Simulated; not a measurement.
# Hg2Ge (model cell, started as antifluorite): phonons and vibrational spectra, part 2 of 3

How does Hg2Ge (model cell, started as antifluorite) vibrate, and is this structure a minimum?

DFT LDA, scalar-relativistic, plane waves, PAW.

So far. Step 3 (Bringing the structure to rest): Little changed from the start: no atom moved by 0.005 Å and no cell edge by 0.1 %. The relaxed cell has a = 6.491 Å (conventional setting).

The structure was built from a prototype and need not be the compound's stable phase.

## 4. Tight relaxation

Phonons need a cell at rest on their own settings, so the relaxation is repeated with tight tolerances on forces and stress on the k mesh and occupations of the first response run.

input.yaml

```yaml
crystal:
  lattice:
    - [0.0, 3.2455022485, 3.2455022485]
    - [3.2455022485, 0.0, 3.2455022485]
    - [3.2455022485, 3.2455022485, 0.0]
  atoms:
    - { symbol: Ge, position: [0.0, 0.0, 0.0] }
    - { symbol: Hg, position: [0.25, 0.25, 0.25] }
    - { symbol: Hg, position: [0.75, 0.75, 0.75] }
kpoints:
  mp_grid: { grid: [12, 12, 12] }
hamiltonian:
  xc: lda
scf:
  occupations: { method: methfessel_paxton, width: 0.15 }
output:
  forces: true
  stress: true
  eigenvalues: true
relax:
  adjacent_minimum: "off"
  f_tol: 0.001
  max_steps: 60
  cell: { stress_tol: 0.01 }
```

Started as:

```bash
$ dft run input.yaml --threads 4 --pin off --max-ram 7168MiB --backend cpu --events-out ev --progress --plain --runs-dir out
```

Numbers of over 12 decimals in the logs are rounded to 6 here.

The program printed:

```text
[...]
Crystal: 3 atoms, lattice volume = 68.372 Å³
Basis set: ecut = 420 eV, 1363 PW (Γ)
Bands: 33, of which v1, the nominal top of the filled ones, is band 27 counted from 1 (26 counted from 0)
Symmetry: 48 space group operations
[...]
k-points: 72 of 1728
[...]
k-point 71: bands = [... 23 lower, 7.1734, 8.4486, 8.4486, 9.8768, 15.7390, 15.7390, 16.7226, 17.7444, ... 2 higher]
--- Relaxed structure (3 steps of the walk, 3 accepted, 1 SCFs on fresh bases) ---
[...]
cell:  # Å, volume = 68.2946 Å³
    - [0, 3.244284, 3.244284]
    - [3.244284, 0, 3.244284]
    - [3.244284, 3.244284, 0]
  atoms:
    - { symbol: Ge, position: [0, 0, 0] }
    - { symbol: Hg, position: [0.25, 0.25, 0.25] }
    - { symbol: Hg, position: [0.75, 0.75, 0.75] }
[key lines of the parts left out:]
SCF converged after 6 iterations
Free energy (F): -31260.085536 eV
Fermi energy:    13.083375 eV
P = ⅓ Tr σ = 0.0004 GPa (0.004 kbar)
```

Elapsed: 18 s, on 4 threads of Arm Neoverse N1, shared host; peak memory 0.45 GiB; 60 s of CPU time.

Little changed from the start: no atom moved by 0.005 Å and no cell edge by 0.1 %.

This step gave:

| Property | Result |
| --- | --- |
| pressure | 4.48e-4 GPa |
| volume per atom | 22.76 Å³ |

The forces vanish by symmetry and the pressure is 0.000 GPa, within the tolerances set. The cell now holds 22.76 Å³/atom.

## 5. Linear response at the zone centre

The zone centre comes first: it holds the modes that light can see, as far as symmetry allows. No field response is asked, since the mesh shows no gap.

input.yaml, the sections that differ from step 4:

```yaml
crystal:
  lattice:
    - [0.0, 3.2442840351, 3.2442840351]
    - [3.2442840351, 0.0, 3.2442840351]
    - [3.2442840351, 3.2442840351, 0.0]
  atoms:
    - { symbol: Ge, position: [0.0, 0.0, 0.0] }
    - { symbol: Hg, position: [0.25, 0.25, 0.25] }
    - { symbol: Hg, position: [0.75, 0.75, 0.75] }
output:
  eigenvalues: true
phonons:
  method: dfpt
# kpoints, hamiltonian, scf: as in step 4
# relax: removed
```

The program printed:

```text
zone centre: on kpoints.mp_grid the ground state, and the responses unless they are solved on pairs of k-points, stand on 163 of the mesh's 1728 k-points, reduced under 8 symmetry operations, with k and −k counted as one. Each operation leaves every solved displacement unchanged or reverses it
[...]
Crystal: 3 atoms, lattice volume = 68.295 Å³
Basis set: ecut = 420 eV, 1363 PW (Γ), exchange–correlation on 64×64×64 points (8 copies of the dense FFT grid, shifted against one another)
Bands: 33, of which v1, the nominal top of the filled ones, is band 27 counted from 1 (26 counted from 0)
Symmetry: 48 space group operations
k-points: 163 of 1728 (irreducible under 8 space group operations, time reversal used)
[...]
SCF iter   1: F=—  HF=-31260.088688 eV  |F-HF|=—  |Δ(HF+E_count)|=         —  Δρ=5.25e-3  dr2=1.12e-2  ethr=1.77e-3  ⟨swp⟩=5.3  Hψ=19484  notcnv=0
[...]
SCF iter  10: F=-31260.085537 eV  HF=-31260.085537 eV  |F-HF|=7.28e-12  |Δ(HF+E_count)|=  6.18e-11  S|Δr|=    0.00e0  Δρ=4.19e-8  dr2=1.01e-12  ethr=1.00e-12  ⟨swp⟩=8.7  Hψ=24782  notcnv=0
SCF 1 converged in 10 iterations: F = -31260.085537 eV  dr2 = 1.01e-12
[...]
DFPT response loops at Γ: preconditioner auto → Kerker (q_TF=auto, 2.624 Å⁻¹) (partly filled bands, converged f_vac=0.071); β = 1.00, the filter's whole step (`scf.mixing.beta` (0.50) is not read by the response loops under this deck's `scf.mixing.preconditioner`; to damp them name `kerker` or `kerker_dos`, under which they read `scf.mixing.beta`, and type it under 1.00, their step now; both keys bind the ground state too); Broyden in place of MSR1
SCF converged after 10 iterations
[...]
Free energy (F): -31260.085537 eV
[...]
Internal energy: -31260.086571 eV  (E = F + TS)
E sigma→0 (E₀):  -31260.085795 eV
Entropy (-TS):   0.001034 eV (0.345 meV/atom)
Fermi energy:    13.083375 eV
[...]
--- Band table (eV; the first three rows and the last of 163) ---
  k-point 0: bands = [... 23 lower, 6.8334, 11.7216, 14.1545, 14.4670, 14.4670, 14.4670, 15.2331, 15.2331, ... 2 higher]
  k-point 1: bands = [... 23 lower, 6.7911, 11.5264, 13.1605, 14.2156, 14.2156, 14.5913, 15.5416, 15.5416, ... 2 higher]
  k-point 2: bands = [... 23 lower, 6.6708, 10.7979, 12.1830, 13.8480, 13.8480, 15.1951, 16.0382, 16.0382, ... 2 higher]
  k-point 162: bands = [... 23 lower, 7.1734, 8.4486, 8.4486, 9.8768, 15.7390, 15.7390, 16.7226, 17.7444, ... 2 higher]
--- Phonons (Γ-DFPT): 2 representative perturbations + reference, on 163 of 1728 k-points (Σ response iterations 6) ---
  k mesh reduced under 8 symmetry operations, with k and −k counted as one. Each operation leaves every solved displacement unchanged or reverses it
  ASR residual: 2.538e-5 → 0.000e0 eV/Å²; symmetrization residual: 4.529e-6 eV/Å²
  ASR residual per site (eV/Å²): 2.40e-6 2.54e-5 2.54e-5
  Γ frequencies (cm⁻¹): 0.00 0.00 0.00 67.27 67.27 67.27 95.61 95.61 95.61
  non-analytic LO–TO correction: not included (Born effective charges unavailable; polar crystals: no LO–TO splitting at Γ)
```

Elapsed: 66 s, on 4 threads; peak memory 1.1 GiB.

The column dr2 measures how far the density is from self-consistency, as an energy; F and HF (Harris–Foulkes) agree once it is small.

This step gave:

| Item | Value |
| --- | --- |
| sum-rule residual before enforcement | 2.54e-5 eV/Å² |
| point group | m-3m |
| highest optical mode at the zone centre (no LO-TO term) | 95.61 cm⁻¹ |
| lowest optical zone-centre mode | 67.27 cm⁻¹ |

Patterns of degenerate modes are one choice out of their space. The modes at Γ (shares of kinetic energy by element, %):

| mode | frequency (cm⁻¹) | symmetry | Ge % | Hg % |
| --- | --- | --- | --- | --- |
| 1 | 0.0 | acoustic | 15 | 85 |
| 2 | 0.0 | acoustic | 15 | 85 |
| 3 | 0.0 | acoustic | 15 | 85 |
| 4 | 67.3 | T2g | 0 | 100 |
| 5 | 67.3 | T2g | 0 | 100 |
| 6 | 67.3 | T2g | 0 | 100 |
| 7 | 95.6 | T1u | 85 | 15 |
| 8 | 95.6 | T1u | 85 | 15 |
| 9 | 95.6 | T1u | 85 | 15 |

Displacements in mode 4 (67.3 cm⁻¹), the largest set to 1:
```
Ge1  0.00  0.00  0.00
Hg2 -0.35  0.49 -1.00
Hg3  0.35 -0.49  1.00
```

Displacements in mode 9 (95.6 cm⁻¹), the largest set to 1:
```
Ge1  0.00  0.00  1.00
Hg2  0.00  0.00 -0.18
Hg3  0.00  0.00 -0.18
```

Before it was imposed, the acoustic sum rule was missed by 2.5e-5 eV/Å². Small misses are needed for a sound result but don't prove that mesh and cutoff are converged. The lowest optical mode is real, 67.3 cm⁻¹.

## 6. The dispersion

Stability and thermal properties need the whole zone. Linear response on a 4×4×4 q mesh gives force constants as far as a supercell of that size would.

input.yaml: that of step 5 with these lines changed.

```diff
@@ -19 +19,8 @@
   method: dfpt
+  qmesh: [4, 4, 4]
+  temperatures: { t_max: 1000, t_step: 50 }
+  qpath:
+    path:
+      - [[0.0, 0.0, 0.0], [0.5, 0.0, 0.5], [0.625, 0.25, 0.625]]
+      - [[0.375, 0.375, 0.75], [0.0, 0.0, 0.0], [0.5, 0.5, 0.5], [0.5, 0.25, 0.75], [0.5, 0.0, 0.5]]
+    npoints: 10
```

The program printed:

```text
Warning: phonons: the dynamical matrix that this run interpolates holds no multipole term above the dipole-dipole one, and a site of this crystal is no centre of inversion, so its interpolated transverse optical and acoustic branches and sound speeds can stay off near Gamma, and the density of states and the thermodynamics with them. What a run solves at a wave vector of phonons.qpoints, Gamma apart, where the deck admits one, is free of this, and under fd what a larger phonons.supercell samples
[...]
Crystal: 3 atoms, lattice volume = 68.295 Å³
Basis set: ecut = 420 eV, 1363 PW (Γ), exchange–correlation on 64×64×64 points (8 copies of the dense FFT grid, shifted against one another)
Bands: 33, of which v1, the nominal top of the filled ones, is band 27 counted from 1 (26 counted from 0)
Symmetry: 48 space group operations
k-points: 72 of 1728
[...]
SCF iter   1: F=—  HF=-31260.088658 eV  |F-HF|=—  |Δ(HF+E_count)|=         —  Δρ=5.24e-3  dr2=1.12e-2  ethr=1.77e-3  ⟨swp⟩=5.3  Hψ=8585  notcnv=0
[...]
SCF iter  10: F=-31260.085537 eV  HF=-31260.085537 eV  |F-HF|=3.64e-12  |Δ(HF+E_count)|=  6.55e-11  S|Δr|=    0.00e0  Δρ=4.22e-8  dr2=1.03e-12  ethr=1.00e-12  ⟨swp⟩=8.7  Hψ=10936  notcnv=0
SCF 1 converged in 10 iterations: F = -31260.085537 eV  dr2 = 1.03e-12
[...]
SCF iter   1: F=—  HF=-31260.085533 eV  |F-HF|=—  |Δ(HF+E_count)|=         —  Δρ=1.20e-7  dr2=1.16e-11  ethr=1.24e-8  ⟨swp⟩=4.3  Hψ=15348  notcnv=0
eigensolver tolerance schedule: the retry pair's looser diagonalisation over-reported the residual by 577926.18 of it (diagonalisation noise at an unbounded share of the residual, at the tolerance the schedule requests for it); recorded, not acted on — ethr = c·dr2/N_el stays at c = 1.0e-1
[...]
SCF iter   2: F=—  HF=-31260.085537 eV  |F-HF|=—  |Δ(HF+E_count)|=   3.44e-6  S|Δr|=    0.00e0  Δρ=6.72e-8  dr2=3.48e-12  ethr=1.00e-12  ⟨swp⟩=3.7  Hψ=10693  notcnv=0
SCF iter   3: F=-31260.085537 eV  HF=-31260.085537 eV  |F-HF|=1.09e-11  |Δ(HF+E_count)|=    0.00e0  S|Δr|=    0.00e0  Δρ=4.96e-8  dr2=1.90e-12  ethr=1.00e-12  ⟨swp⟩=1.0  Hψ=5040  notcnv=0
SCF 2 converged in 3 iterations: F = -31260.085537 eV  dr2 = 1.90e-12
phonons: the bands overlap, so this run is a metal and interpolates without the dipole-dipole term. If the crystal is really an insulator or semiconductor, its LO-TO splitting is missing
NSCF: frozen V_eff on 72 k-points
WARN: eigensolver did not converge (k=34): 1 band(s) unlocked after 20 sweeps at ethr=1.93e-12 eV (storage-precision floor; scheduled 1.00e-12 eV) (lowest unlocked band 32, counted from 0; max residual 3.38e-6 eV among the unlocked bands, 3.38e-6 eV over every band; other slots of this pass that fall short are told together in one closing line; warning suppressed until the next SCF loop or pass starts)
WARN: eigensolver did not converge in 2 slots of this pass, the one above among them; of largest residual over every band (k=39): 1 band(s) unlocked (lowest unlocked band 32, counted from 0; max residual 4.85e-6 eV among the unlocked bands, 4.85e-6 eV over every band); of lowest unlocked band (k=34): band 32
[...]
DFPT response loops at q = (0, 0, 0) (fractional): preconditioner auto → Kerker (q_TF=auto, 2.624 Å⁻¹) (partly filled bands, converged f_vac=0.071); β = 1.00, the filter's whole step (`scf.mixing.beta` (0.50) is not read by the response loops under this deck's `scf.mixing.preconditioner`; to damp them name `kerker` or `kerker_dos`, under which they read `scf.mixing.beta`, and type it under 1.00, their step now; both keys bind the ground state too); Broyden in place of MSR1
[...]
phonons.qmesh, q = [0.0000, 0.2500, -0.5000]: its response loops start from zero, take more passes and end by a threshold: the memory limit or budget leaves too little room for the subspace of the ground state's own states beside the solves, or none could be made (phonons.method)
[...]
SCF converged after 10 iterations
[...]
Free energy (F): -31260.085537 eV
[...]
Internal energy: -31260.086571 eV  (E = F + TS)
E sigma→0 (E₀):  -31260.085795 eV
Entropy (-TS):   0.001034 eV (0.345 meV/atom)
Fermi energy:    13.083375 eV
[...]
--- Band table (eV; the first three rows and the last of 72) ---
  k-point 0: bands = [... 23 lower, 6.8334, 11.7216, 14.1545, 14.4670, 14.4670, 14.4670, 15.2331, 15.2331, ... 2 higher]
  k-point 1: bands = [... 23 lower, 6.7911, 11.5264, 13.1605, 14.2156, 14.2156, 14.5913, 15.5416, 15.5416, ... 2 higher]
  k-point 2: bands = [... 23 lower, 6.6708, 10.7979, 12.1830, 13.8480, 13.8480, 15.1951, 16.0382, 16.0382, ... 2 higher]
  k-point 71: bands = [... 23 lower, 7.1734, 8.4486, 8.4486, 9.8768, 15.7390, 15.7390, 16.7226, 17.7444, ... 2 higher]
--- Phonons (Γ-DFPT): 2 representative perturbations + reference (Σ response iterations 6) ---
  ASR residual: 2.518e-5 → 0.000e0 eV/Å²; symmetrization residual: 4.504e-6 eV/Å²
  ASR residual per site (eV/Å²): 2.16e-6 2.52e-5 2.52e-5
  Γ frequencies (cm⁻¹): 0.00 0.00 0.00 67.27 67.27 67.27 95.61 95.61 95.61
--- Phonons (arbitrary-q DFPT): 8 irreducible q on the 4×4×4 mesh ---
  q = [0.0000, 0.0000, 0.0000] (star 1, of the zone-centre solve; hermiticity 4.12e-6, symmetrization 3.35e-11): -0.00 -0.00 0.00 67.27 67.27 67.27 95.61 95.61 95.61
  q = [0.0000, 0.0000, 0.2500] (star 8, 2 solved perturbations on 936 of 1728 k-point pairs; hermiticity 2.98e-6, symmetrization 5.83e-12): 11.77 11.77 49.03 56.80 64.16 64.16 106.93 106.93 120.07
[...]
q = [0.0000, 0.2500, 0.2500] (star 6, 4 solved perturbations in 1608 linear systems a pass and spin channel, the states on 510 of 1728 k-point pairs; hermiticity 4.71e-6, symmetrization 1.34e-12): 7.46 7.46 55.48 55.48 58.65 58.94 116.09 116.09 117.69
[...]
sum rule: each row above includes the acoustic sum rule's correction from the zone centre's row sums; it moved no ω² by more than (0.18 cm⁻¹)²
  mesh force constants: q→R imaginary residual 6.02e-18; ASR residual 2.518e-5 → 0.000e0 eV/Å²; symmetrization residual 1.776e-15 eV/Å²
  interpolated dispersion: 62 rows × 9 modes
  density of states and harmonic sums: on the 20×20×20 q-mesh, interpolated from the force constants of a 4×4×4 supercell (no non-analytic term)
  largest difference from the sums on the solved wave vectors: F 1.24e-1 eV, S 1.54e-4 and C_V 2.99e-5 eV/K
  zero-point energy: 0.038510 eV/cell   skipped modes (ω ≤ 0): 59, of them read as no rigid motion or as one in doubt: 56 (1.688e-1 modes/cell left out, lowest -15.45 cm⁻¹)   left out of the sums: 1.88e-2 of the cell's modes: C_V's classical limit lies that fraction below 3 k_B per atom; for a crystal, a wire or a layer, F and S can be off by more, and a phonons.interpolated_qmesh denser along its periods is the remedy for the sampling
```

Elapsed: 50 min, on 4 threads; peak memory 5.6 GiB; 3 h of CPU time.

This step gave:

| Quantity | Value |
| --- | --- |
| sum-rule residual before enforcement | 2.52e-5 eV/Å² |
| lowest frequency on the path | -15.45 cm⁻¹ |
| highest frequency on the path or at a solved wavevector | 142.1 cm⁻¹ |
| lowest mode on the q mesh (acoustic modes at Γ apart) | -15.41 cm⁻¹ |

Frequencies (cm⁻¹) solved at each irreducible wavevector; negative means imaginary. Frequencies by wavevector, by row:

| q in reciprocal lattice units | star | mode 1 | mode 2 | mode 3 | mode 4 | mode 5 | mode 6 | mode 7 | mode 8 | mode 9 |
| --- | --- | --- | --- | --- | --- | --- | --- | --- | --- | --- |
| 0 0 0 | 1 | 0 | 0 | 0 | 67.3 | 67.3 | 67.3 | 95.6 | 95.6 | 95.6 |
| 0 0 0.25 | 8 | 11.8 | 11.8 | 49 | 56.8 | 64.2 | 64.2 | 106.9 | 106.9 | 120.1 |
| 0 0 -0.5 | 4 | 12.4 | 12.4 | 25.2 | 62.8 | 62.8 | 70.2 | 115.9 | 115.9 | 136.8 |
| 0 0.25 0.25 | 6 | 7.5 | 7.5 | 55.5 | 55.5 | 58.6 | 58.9 | 116.1 | 116.1 | 117.7 |
| 0 0.25 -0.5 | 24 | -5.9 | 23.9 | 30.3 | 49.8 | 53.3 | 73.9 | 125.7 | 126.2 | 136.4 |
| 0 0.25 -0.25 | 12 | 21 | 22.4 | 39.2 | 49 | 61.3 | 67.5 | 122 | 128.5 | 134.4 |
| 0 -0.5 -0.5 | 3 | -15.4 | -15.4 | 23.2 | 44 | 44 | 82 | 130.2 | 130.2 | 135.7 |
| 0.25 -0.5 -0.25 | 6 | 21.8 | 22.3 | 37.4 | 37.4 | 46.5 | 77.8 | 134.6 | 134.6 | 142.1 |

(Part 2 of 3 ends here.)

[Logs are printed without paths, hosts, clocks, repeated set-up lines and the standing remarks that a program may print on its own settings, such as how far it seeks lower states.]

[Hosts, paths, dates, database ids (printed as entryN), source tags and the programs' standing remarks are cut or masked in the printed files.]
